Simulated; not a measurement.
# How the conductance of TiC/MgO/NbN changes with thickness, part 2 of 7

How fast does the current through TiC/MgO/NbN fall with each added layer? The lower electrode is TiC rock salt(111), the upper one NbN rock salt(111); the barrier is MgO rock salt(111) (O and Mg faces). In the first transport cell, after relaxation, the nearest pair of electrode and barrier is C–O at 1.33 Å, along the normal, at the lower face and Nb–Mg at 3.12 Å, at a slant, at the upper one. All share a net of side 3.033 Å, which strains the lower electrode by -0.9 %, the upper one by -3.0 % and the barrier by +0.9 %, against typed lattice constants near PBE's. The first steps treat the bulk electrodes alone.

PBE DFT, plane waves, PAW files (the session's first sound run).

So far. Step 2 (Layer spacing of the electrode, electrode TiC rock …): Little changed from the start: no atom moved by 0.005 Å and no cell edge by 0.1 %.

**4. Relaxing the interfaces**

System of this step: TiC/MgO/NbN. The cell holds 14 atoms: 2 Ti, 2 C, 3 O, 3 Mg, 2 Nb and 2 N. Its edges and angles: a = 3.033 Å, b = 3.033 Å, c = 33.804 Å, α = 90.0°, β = 90.0°, γ = 120.0°. Vacuum lies along c.

Tunnelling depends exponentially on distance, so the interfaces are relaxed first. A short slab in vacuum serves: only the barrier and the layers next to it are taken over, and later cells can add or drop layers in the barrier's middle. The dipole correction removes the field that unlike faces would set up across the vacuum.

File input.yaml:

```yaml
crystal:
  lattice:
    - [3.033, 0.0, 0.0]
    - [-1.5165, 2.6266550497, 0.0]
    - [0.0, 0.0, 33.8042990797]
  atoms:
    - { symbol: Ti, position: [0.33333333, 0.66666667, 0.2366562898] }
    - { symbol: C, position: [0.66666667, 0.33333333, 0.2738759854] }
    - { symbol: Ti, position: [0.0, 0.0, 0.3110956809] }
    - { symbol: C, position: [0.33333333, 0.66666667, 0.3483153765] }
    - { symbol: O, position: [0.33333333, 0.66666667, 0.3918009697] }
    - { symbol: Mg, position: [0.66666667, 0.33333333, 0.4278592799] }
    - { symbol: O, position: [0.0, 0.0, 0.4639175901] }
    - { symbol: Mg, position: [0.33333333, 0.66666667, 0.4999759003] }
    - { symbol: O, position: [0.66666667, 0.33333333, 0.5360342105] }
    - { symbol: Mg, position: [0.0, 0.0, 0.5720925207] }
    - { symbol: Nb, position: [0.33333333, 0.66666667, 0.6477649479] }
    - { symbol: "N", position: [0.66666667, 0.33333333, 0.686291202] }
    - { symbol: Nb, position: [0.0, 0.0, 0.7248174561] }
    - { symbol: "N", position: [0.33333333, 0.66666667, 0.7633437102] }
kpoints:
  mp_grid: { grid: [8, 8, 1] }
scf:
  occupations: { method: fermi_dirac, width: 0.1 }
  max_iter: 150
hamiltonian:
  xc: pbe
efield:
  axis: 3
  dipole_correction: true
relax:
  f_tol: 0.04
  max_steps: 60
output:
  forces: true
```

Command:

```bash
$ dft run input.yaml --threads 4 --pin off --max-ram 12288MiB --backend cpu --events-out ev --progress --plain --runs-dir out
```

Numbers of over 12 decimals in the logs are rounded to 6 here.

Log:

```text
[...]
Crystal: 14 atoms, lattice volume = 269.307 Å³
Basis set: ecut = 420 eV, 5225 PW (Γ), exchange–correlation on 48×48×480 points (8 copies of the dense FFT grid, shifted against one another)
Bands: 72, of which v1, the nominal top of the filled ones, is band 58 counted from 1 (57 counted from 0)
Symmetry: 6 space group operations
[...]
k-points: 10 of 64 (time reversal used)
[...]
SCF iter   1: F=—  HF=-22855.055575 eV  |F-HF|=—  |Δ(HF+E_count)|=         —  Δρ=1.87e-2  dr2=1.51e1  ethr=1.77e-3  p=-0.161 e·Å  D=-1.08e-1 V/Å  ΔV_dip=3.65 eV  dr2_dipole=9.74e0  V_vac-E_F(+/−)=7.73/4.09 eV  ⟨swp⟩=8.6  Hψ=3444  notcnv=0  defer=4
efield: sawtooth ramp at fractional position 0.9500 (placed from the atoms, in the widest stretch of the axis that holds none; the zero of the levels goes with the place), width 0.1000; the density the first Hamiltonian is built on has a dipole p = -0.161 e·Å; the dipole correction subtracts the counter field D = -1.08e-1 V/Å, which shifts the + side's vacuum level by +3.65 eV against the − side's; the planar-averaged density in the ramp window peaks in size at 6.1e-5 e/Å³
[...]
SCF iter   2: F=—  HF=-22854.889179 eV  |F-HF|=—  |Δ(HF+E_count)|=   1.66e-1  Δρ=6.24e-3  dr2=2.49e-1  ethr=1.77e-3  p=-0.136 e·Å  D=-9.14e-2 V/Å  ΔV_dip=3.09 eV  dr2_dipole=1.13e-2  V_vac-E_F(+/−)=7.57/4.48 eV  ⟨swp⟩=2.0  Hψ=924  notcnv=0  defer=9
[...]
SCF iter   8: F=-22854.868457 eV  HF=-22854.868471 eV  |F-HF|=1.40e-5  |Δ(HF+E_count)|=   3.01e-6  Δρ=5.66e-5  dr2=1.58e-5  ethr=3.45e-8  p=-0.133 e·Å  D=-8.93e-2 V/Å  ΔV_dip=3.02 eV  dr2_dipole=2.35e-6  V_vac-E_F(+/−)=7.48/4.46 eV  ⟨swp⟩=5.0  Hψ=2479  notcnv=0
WARN: efield: at this solve's end the planar-averaged density reaches 1.41e-5 e/Å³ inside the ramp window [0.9204, 0.0796] (bound 1e-5 e/Å³), and -5.30e-6 e/Å³ on another of its planes; by the running means of the window's planes the mean density over a ramp is at most 1.21e-5 e/Å³, which is held to the bound (the quickstart, § The vacuum guard, A window that rings); the window's nearer edge stands 5.31 Å from this s [...]
SCF 1 converged in 8 iterations: F = -22854.868457 eV  dr2 = 1.58e-5
[...]
relax step   1: F+E_penalty+E_count = -22854.86845722 eV  Δ(F+E_penalty+E_count) = +0.000e0 eV  max|allowed force component| = 4.652e0 eV/Å  Δτ_max = 0.0000 Å  (8 SCF iters, dr2 threshold 4.00e-5 eV, accepted)
[...]
SCF iter   1: F=—  HF=-22856.400807 eV  |F-HF|=—  |Δ(HF+E_count)|=         —  Δρ=1.81e-2  dr2=4.09e0  ethr=3.10e-3  p=-0.133 e·Å  D=-8.93e-2 V/Å  ΔV_dip=3.02 eV  dr2_dipole=1.78e0  V_vac-E_F(+/−)=7.40/4.38 eV  ⟨swp⟩=5.2  Hψ=1829  notcnv=0  defer=7
efield: sawtooth ramp at fractional position 0.9481 (placed anew in the vacuum of the place that an earlier solve handed on: the zero of the levels moves with the ramp), width 0.1000; the density the first Hamiltonian is built on has a dipole p = -0.133 e·Å; the dipole correction subtracts the counter field D = -8.93e-2 V/Å, which shifts the + side's vacuum level by +3.02 eV against the − side's; the planar-averaged density in the ramp window peaks in size at 1.5e-5 e/Å³
[...]
SCF iter   2: F=—  HF=-22856.241701 eV  |F-HF|=—  |Δ(HF+E_count)|=   1.59e-1  Δρ=1.19e-2  dr2=7.92e-1  ethr=3.10e-3  p=-0.049 e·Å  D=-3.27e-2 V/Å  ΔV_dip=1.11 eV  dr2_dipole=4.38e-1  V_vac-E_F(+/−)=5.53/4.43 eV  ⟨swp⟩=3.0  Hψ=1244  notcnv=0  defer=10
[...]
SCF iter   7: F=-22856.141529 eV  HF=-22856.141586 eV  |F-HF|=5.73e-5  |Δ(HF+E_count)|=   3.09e-5  Δρ=7.09e-5  dr2=5.80e-5  ethr=8.62e-8  p=-0.073 e·Å  D=-4.89e-2 V/Å  ΔV_dip=1.65 eV  dr2_dipole=1.09e-5  V_vac-E_F(+/−)=6.17/4.52 eV  ⟨swp⟩=3.5  Hψ=2798  notcnv=0
SCF 2 converged in 7 iterations: F = -22856.141529 eV  dr2 = 5.80e-5
[...]
relax step   2: F+E_penalty+E_count = -22856.14152898 eV  Δ(F+E_penalty+E_count) = -1.273e0 eV  max|allowed force component| = 3.057e0 eV/Å  Δτ_max = 0.1958 Å  (7 SCF iters, dr2 threshold 1.00e-4 eV, accepted)
SCF iter   1: F=—  HF=-22856.608737 eV  |F-HF|=—  |Δ(HF+E_count)|=         —  Δρ=2.17e-2  dr2=2.93e1  ethr=3.10e-3  p=-0.073 e·Å  D=-4.89e-2 V/Å  ΔV_dip=1.65 eV  dr2_dipole=1.47e1  V_vac-E_F(+/−)=6.19/4.54 eV  ⟨swp⟩=6.1  Hψ=2171  notcnv=0  defer=1
efield: sawtooth ramp at fractional position 0.9481 (handed on by an earlier solve), width 0.1000; the density the first Hamiltonian is built on has a dipole p = -0.073 e·Å; the dipole correction subtracts the counter field D = -4.89e-2 V/Å, which shifts the + side's vacuum level by +1.65 eV against the − side's; the planar-averaged density in the ramp window peaks in size at 6.4e-6 e/Å³
[...]
SCF iter   2: F=—  HF=-22856.328702 eV  |F-HF|=—  |Δ(HF+E_count)|=   2.80e-1  Δρ=1.05e-2  dr2=2.78e0  ethr=3.10e-3  p=-0.028 e·Å  D=-1.91e-2 V/Å  ΔV_dip=0.64 eV  dr2_dipole=8.60e-1  V_vac-E_F(+/−)=5.03/4.39 eV  ⟨swp⟩=2.2  Hψ=1212  notcnv=0  defer=10
[...]
SCF iter   8: F=-22856.234896 eV  HF=-22856.234928 eV  |F-HF|=3.18e-5  |Δ(HF+E_count)|=   3.19e-5  Δρ=8.27e-5  dr2=3.82e-5  ethr=8.62e-8  p=-0.049 e·Å  D=-3.31e-2 V/Å  ΔV_dip=1.12 eV  dr2_dipole=1.24e-6  V_vac-E_F(+/−)=5.67/4.55 eV  ⟨swp⟩=3.7  Hψ=2775  notcnv=0
SCF 3 converged in 8 iterations: F = -22856.234896 eV  dr2 = 3.82e-5
relax step   3: F+E_penalty+E_count = -22856.23489648 eV  Δ(F+E_penalty+E_count) = -9.337e-2 eV  max|allowed force component| = 1.169e0 eV/Å  Δτ_max = 0.1947 Å  (8 SCF iters, dr2 threshold 1.00e-4 eV, accepted)
[...]
relax step   4: F+E_penalty+E_count = -22856.29245745 eV  Δ(F+E_penalty+E_count) = -5.756e-2 eV  max|allowed force component| = 8.335e-1 eV/Å  Δτ_max = 0.1026 Å  (7 SCF iters, dr2 threshold 1.00e-4 eV, accepted)
[...]
relax step   5: F+E_penalty+E_count = -22856.35290930 eV  Δ(F+E_penalty+E_count) = -6.045e-2 eV  max|allowed force component| = 1.437e-1 eV/Å  Δτ_max = 0.0843 Å  (7 SCF iters, dr2 threshold 1.00e-4 eV, accepted)
[...]
relax step   6: F+E_penalty+E_count = -22856.35434061 eV  Δ(F+E_penalty+E_count) = -1.431e-3 eV  max|allowed force component| = 6.666e-2 eV/Å  Δτ_max = 0.0131 Å  (9 SCF iters, accepted)
SCF iter   1: F=—  HF=-22856.354429 eV  |F-HF|=—  |Δ(HF+E_count)|=         —  Δρ=2.58e-4  dr2=1.77e-3  ethr=5.17e-6  p=-0.062 e·Å  D=-4.13e-2 V/Å  ΔV_dip=1.40 eV  dr2_dipole=8.27e-4  V_vac-E_F(+/−)=5.95/4.55 eV  ⟨swp⟩=2.0  Hψ=1019  notcnv=0  defer=8
[...]
SCF iter   7: F=-22856.354503 eV  HF=-22856.354503 eV  |F-HF|=2.94e-9  |Δ(HF+E_count)|=   1.79e-8  Δρ=2.49e-6  dr2=3.54e-8  ethr=8.62e-11  p=-0.061 e·Å  D=-4.12e-2 V/Å  ΔV_dip=1.39 eV  dr2_dipole=1.28e-9  V_vac-E_F(+/−)=5.95/4.55 eV  ⟨swp⟩=4.5  Hψ=2093  notcnv=0
SCF 7 converged in 7 iterations: F = -22856.354503 eV  dr2 = 3.54e-8
relax step   7: F+E_penalty+E_count = -22856.35450303 eV  Δ(F+E_penalty+E_count) = -1.624e-4 eV  max|allowed force component| = 3.280e-2 eV/Å  Δτ_max = 0.0019 Å  (7 SCF iters, accepted)
SCF converged after 7 iterations
Free energy (F): -22856.354503 eV
[...]
Internal energy: -22856.093824 eV  (E = F + TS)
E sigma→0 (E₀):  -22856.224164 eV
Entropy (-TS):   -0.260679 eV (-18.620 meV/atom)
Fermi energy:    5.468410 eV
Dipole field:    D = -0.041189 V/Å  (p = -0.061302 e·Å, saw-weighted, corrected)
Work function:   Φ+ = 5.9447 eV   Φ− = 4.5523 eV
Levels:          The Fermi level and band energies are counted from a zero that moves with the ramp; work functions are not
[...]
--- Forces (eV/Å), atoms counted from 1 ---
  atom   1  Ti     0.00000000    -0.00000000    -0.00715851
  atom   2  C      0.00000000     0.00000000     0.01240398
  atom   3  Ti     0.00000000     0.00000000    -0.00878856
  atom   4  C      0.00000000    -0.00000000     0.02215950
  atom   5  O      0.00000000    -0.00000000    -0.03279950
  atom   6  Mg     0.00000000     0.00000000     0.01908793
  atom   7  O      0.00000000    -0.00000000    -0.00428956
  atom   8  Mg     0.00000000    -0.00000000     0.00802195
  atom   9  O      0.00000000     0.00000000    -0.01655542
  atom  10  Mg     0.00000000     0.00000000     0.01149115
  atom  11  Nb     0.00000000    -0.00000000    -0.00512614
  atom  12  N      0.00000000     0.00000000     0.00334153
  atom  13  Nb     0.00000000    -0.00000000     0.00631942
  atom  14  N      0.00000000    -0.00000000    -0.00813517
  max |Σ_I F_I| component: 2.74e-5 eV/Å
--- Relaxed structure (7 steps of the walk, 7 accepted, 0 SCFs on fresh bases) ---
  F+E_penalty+E_count = -22856.35450303 eV   max|allowed force component| = 3.280e-2 eV/Å
  atoms:
    - { symbol: Ti, position: [0.333333, 0.666667, 0.240468] }
    - { symbol: C, position: [0.666667, 0.333333, 0.273815] }
    - { symbol: Ti, position: [-3.897765706516457e-17, -1.58603290118449e-17, 0.309717] }
    - { symbol: C, position: [0.333333, 0.666667, 0.353801] }
    - { symbol: O, position: [0.333333, 0.666667, 0.393169] }
    - { symbol: Mg, position: [0.666667, 0.333333, 0.426237] }
    - { symbol: O, position: [-4.0051923935121586e-17, -1.5860329011843263e-17, 0.461787] }
    - { symbol: Mg, position: [0.333333, 0.666667, 0.499070] }
    - { symbol: O, position: [0.666667, 0.333333, 0.534228] }
    - { symbol: Mg, position: [-3.640437239489941e-17, -1.586032901184322e-17, 0.572515] }
    - { symbol: Nb, position: [0.333333, 0.666667, 0.648861] }
    - { symbol: N, position: [0.666667, 0.333333, 0.686780] }
    - { symbol: Nb, position: [-3.334137311378182e-17, -1.5860329011843207e-17, 0.727383] }
    - { symbol: N, position: [0.333333, 0.666667, 0.756012] }
```

Run time: 34 s. Hardware: 4 threads of Arm Neoverse V1, shared host; peak memory 0.83 GiB; 2.1 min of CPU time.

This run has no spin polarisation, although Ti can carry a moment.

Relaxation path:

| step | energy less that of the first step (eV) | largest force component (eV/Å) |
| --- | --- | --- |
| 1 | 0.0000 | 4.6522 |
| 2 | -1.2731 | 3.0570 |
| 3 | -1.3664 | 1.1687 |
| 4 | -1.4240 | 0.8335 |
| 5 | -1.4845 | 0.1437 |
| 6 | -1.4859 | 0.0667 |
| 7 | -1.4860 | 0.0328 |

The run keeps the 6 symmetry operations that it works with, so distortions that break them were not tested.

The atoms that moved most (Å):

```csv
atom,dx,dy,dz,length
N14,0.000,0.000,-0.248,0.248
C4,0.000,0.000,0.185,0.185
Ti1,0.000,0.000,0.129,0.129
Nb13,0.000,0.000,0.087,0.087
O7,0.000,0.000,-0.072,0.072
O9,0.000,0.000,-0.061,0.061
Mg6,0.000,0.000,-0.055,0.055
Ti3,0.000,0.000,-0.047,0.047
```

Numbers from this step:

- free energy: -22856.3545 eV
- Fermi energy: 5.468 eV

The largest force component on a free atom ends at 0.033 eV/Å. At one or more of this run's solves the program warned of density in the dipole ramp over its bound, where dipole, forces and levels can be off.

[end of part 2 of 7]

[Logs are printed without paths, hosts, clocks, repeated set-up lines and the standing remarks that a program may print on its own settings, such as how far it seeks lower states.]

[Hosts, paths, dates, database ids (printed as entryN), source tags and the programs' standing remarks are cut or masked in the printed files.]
